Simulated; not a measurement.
# linear K chain: one chain at several levels of theory, part 4 of 4

Aim: how far do the period, the moment and the conductance of the linear K chain depend on the functional, the datasets and spin-orbit coupling, and at what cost?

DFT PBE, plane waves, PAW; relaxation of a chain's period (the session's first sound run).

So far, conductance of the lead as this run defines it (G₀): 1.000 in steps 3, 5, 7, 9 and 14.

**15. A repeat with changed settings, box 7.5 × 7.5 Å**

This step: DFT PBE, plane waves, PAW; channels and complex bands of a perfect chain; changed: basis.xc_grid = 4, scf.mixing.preconditioner = "kerker_dos".

The atoms of the run on the perfect lead (PBE) are kept and the input is varied, to see whether the result depends on it. The ELF is not written this time.

Contents of input.yaml:

```yaml
crystal:
  lattice:
    - [7.5, 0.0, 0.0]
    - [0.0, 7.5, 0.0]
    - [0.0, 0.0, 4.2819328202]
  atoms:
    - { symbol: K, position: [0.5, 0.5, 0.0] }
kpoints:
  mp_grid: { grid: [1, 1, 19] }
  band_path: { path: ["Γ", Z], npoints: 60 }
scf:
  occupations: { method: fermi_dirac, width: 0.05 }
  mixing: { preconditioner: kerker_dos }
hamiltonian:
  xc: pbe
output:
  transmission:
    e_range: [-2, 2]
    de: 0.035
    kmesh: [1, 1]
    reduced_basis: true
    leads: [[0, 0]]
  dos: { projected: true, e_range: [-6, 4] }
  write_potential: true
  write_density: true
  volumetric_format: npy
basis:
  xc_grid: 4
```

Run with:

```bash
dft run input.yaml --threads 4 --pin off --max-ram 8192MiB --backend cpu --events-out ev --progress --plain --runs-dir out
```

Numbers of over 12 decimals in the logs are rounded to 6 here.

What it wrote:

```text
[...]
Crystal: 1 atoms, lattice volume = 240.859 Å³
Basis set: ecut = 420 eV, 4679 PW (Γ), exchange–correlation on 216×216×120 points (64 copies of the dense FFT grid, shifted against one another)
Bands: 9, of which v1, the nominal top of the filled ones, is band 5 counted from 1 (4 counted from 0)
Symmetry: 16 space group operations
[...]
k-points: 10 of 19
[...]
SCF iter   1: F=—  HF=-1537.565328 eV  |F-HF|=—  |Δ(HF+E_count)|=         —  Δρ=1.42e-3  dr2=3.69e-2  ethr=1.77e-3  ⟨swp⟩=5.7  Hψ=710  notcnv=0
[...]
SCF iter   7: F=-1537.571780 eV  HF=-1537.571780 eV  |F-HF|=2.83e-8  |Δ(HF+E_count)|=   1.68e-6  Δρ=1.14e-6  dr2=1.13e-8  ethr=1.11e-9  ⟨swp⟩=5.4  Hψ=414  notcnv=0
SCF 1 converged in 7 iterations: F = -1537.571780 eV  dr2 = 1.13e-8
[...]
transmission: 6 of 36 steps passed
transmission: 12 of 36 steps passed
[...]
transmission: 36 of 36 steps passed
SCF converged after 7 iterations
Free energy (F): -1537.571780 eV
[...]
Internal energy: -1537.564084 eV  (E = F + TS)
E sigma→0 (E₀):  -1537.567932 eV
Entropy (-TS):   -0.007696 eV (-7.696 meV/atom)
Fermi energy:    -1.456989 eV
[...]
--- Band table (eV; the first three rows and the last of 10) ---
[...]
--- Transmission ---
  basis      : 497 plane waves across, 6 finite elements along
  points     : 1, standing for a mesh of 1 x 1
[...]
crystal 0  : K1, at the sites [0, 0], period 4.2819 Å: whole cells are its period
[...]
filled         : 12.2 meV over the level at which it is neutral
    channels       : 1.000000e0 a spin
[...]
```

Run time: 13 s. Hardware: 4 threads of Arm Neoverse V2, shared host; peak memory 0.6 GiB.

This step gave:

```
energy at zero smearing : -1537.5679 eV
```

Open channels of the lead, one spin against energy, zero at the Fermi level:

energy (eV), open channels of the lead, one spin and a bar:
```
    -2.00       0.00 
    -1.90       0.00 
    -1.79       0.00 
    -1.69       0.00 
    -1.58       0.00 
    -1.48       0.00 
    -1.37       0.00 
    -1.23       0.00 
    -1.12       0.00 
    -1.02       0.00 
    -0.92       0.00 
    -0.81       0.00 
    -0.70       0.00 
    -0.60       0.00 
    -0.49       1.00 ##############################
    -0.39       1.00 ##############################
    -0.28       1.00 ##############################
    -0.18       1.00 ##############################
    -0.07       1.00 ##############################
    -0.01       1.00 ##############################
     0.07       1.00 ##############################
     0.17       1.00 ##############################
     0.28       1.00 ##############################
     0.38       1.00 ##############################
     0.48       1.00 ##############################
     0.59       1.00 ##############################
     0.69       1.00 ##############################
     0.80       1.00 ##############################
     0.91       1.00 ##############################
     1.01       1.00 ##############################
     1.11       1.00 ##############################
     1.22       1.00 ##############################
     1.36       1.00 ##############################
     1.47       1.00 ##############################
     1.57       0.00 
     1.68       1.00 ##############################
     1.78       1.00 ##############################
     1.89       1.00 ##############################
     1.99       1.00 ##############################
```

It took 13 s against 14 s for the run it varies, and the conductance is 1.000 G₀ against 1.000 G₀.

The channels at the energy nearest the Fermi level, one spin and conductance of the lead as this run defines it stay within 0.2 % plus 0.001 of the run it varies.

**16. A repeat with changed settings, box 6 × 6 Å**

This step: DFT PBE, plane waves, PAW; channels and complex bands of a perfect chain; changed: crystal.lattice = [[6.0, 0.0, 0.0], [0.0, 6.0, 0.0], [0.0, 0.0, 3.42554626]], scf.max_iter = 60.

The input of the run on the perfect lead (PBE) is made doubtful on purpose. The ELF is not written this time.

The cell differs from the one that the last finished run ended in (a 7.500 → 6.000 Å (vacuum), b 7.500 → 6.000 Å (vacuum), c 4.282 → 3.426 Å).

input.yaml, the sections that differ from step 15:

```yaml
crystal:
  lattice:
    - [6.0, 0.0, 0.0]
    - [0.0, 6.0, 0.0]
    - [0.0, 0.0, 3.42554626]
  atoms:
    - { symbol: K, position: [0.5, 0.5, 0.0] }
scf:
  occupations: { method: fermi_dirac, width: 0.05 }
  max_iter: 60
# kpoints, hamiltonian, output: as in step 15
# basis: removed
```

What it wrote:

```text
[...]
Crystal: 1 atoms, lattice volume = 123.320 Å³
Basis set: ecut = 420 eV, 2383 PW (Γ)
Bands: 9, of which v1, the nominal top of the filled ones, is band 5 counted from 1 (4 counted from 0)
Symmetry: 16 space group operations
[...]
k-points: 10 of 19
[...]
SCF iter   1: F=—  HF=-1537.861053 eV  |F-HF|=—  |Δ(HF+E_count)|=         —  Δρ=2.41e-3  dr2=4.17e-2  ethr=1.77e-3  ⟨swp⟩=5.6  Hψ=668  notcnv=0
[...]
SCF iter   6: F=-1537.855523 eV  HF=-1537.855523 eV  |F-HF|=1.17e-8  |Δ(HF+E_count)|=   4.85e-7  Δρ=1.97e-6  dr2=7.85e-9  ethr=1.11e-9  ⟨swp⟩=4.6  Hψ=392  notcnv=0
SCF 1 converged in 6 iterations: F = -1537.855523 eV  dr2 = 7.85e-9
[...]
transmission: 5 of 30 steps passed
transmission: 10 of 30 steps passed
[...]
transmission: 30 of 30 steps passed
SCF converged after 6 iterations
Free energy (F): -1537.855523 eV
[...]
Internal energy: -1537.849371 eV  (E = F + TS)
E sigma→0 (E₀):  -1537.852447 eV
Entropy (-TS):   -0.006153 eV (-6.153 meV/atom)
Fermi energy:    -0.469647 eV
[...]
--- Band table (eV; the first three rows and the last of 10) ---
[...]
--- Transmission ---
  basis      : 317 plane waves across, 5 finite elements along
  points     : 1, standing for a mesh of 1 x 1
[...]
crystal 0  : K1, at the sites [0, 0], period 3.4255 Å: whole cells are its period
[...]
filled         : 39.1 meV over the level at which it is neutral
    channels       : 1.000000e0 a spin
[...]
```

It took 5.7 s on 4 threads; peak memory 0.33 GiB.

Residual by cycle:

cycle, log10 residual and a bar from the least value:
```
        1       -1.4 ##############################
        2       -2.2 ##########################
        3       -3.5 ####################
        4       -4.9 ##############
        5       -6.7 ######
        6       -8.1
```

The run finished. A setting was moved off its sound value on purpose, so it serves as a test and not as the result.

The fault put into the input: a lattice far too small (crystal.lattice).

**17. Results**

```yaml
cell_length_pbe: 4.282 Å
cell_length_rpbe: 4.402 Å
cell_length_lda: 4.082 Å
cell_length_pbesol: 4.252 Å
cell_length_pbe_jth_files: 4.286 Å
cell_length_pbe_no_spin: 4.282 Å
conductance_pbe: 1.000 G₀
conductance_rpbe: 1.000 G₀
conductance_lda: 1.000 G₀
conductance_pbesol: 1.000 G₀
conductance_with_spin_orbit_coupling: 1.000 G₀
```

Under PBE the cell's length is 4.28 Å, no moment survives, and it is a metal with 1 channel a spin next to the Fermi level, 1.000 G₀ at 300 K. The cell's length spans 7.8 % over the functionals, shortest under LDA and longest under RPBE. A perfect wire passes every open channel, so the conductance counts half a G₀ for each forward-moving state at the Fermi level, spin by spin. Transport is coherent and elastic here: the atoms are frozen, so scattering by vibrations plays no part. The box is narrow for bonds this long, so the chain feels its sideways images. The lead's cell of one atom keeps the chain straight and evenly spaced; a zigzag or dimerised form may lie lower.

[Logs are printed without paths, hosts, clocks, repeated set-up lines and the standing remarks that a program may print on its own settings, such as how far it seeks lower states.]

[Hosts, paths, dates, database ids (printed as entryN), source tags and the programs' standing remarks are cut or masked in the printed files.]
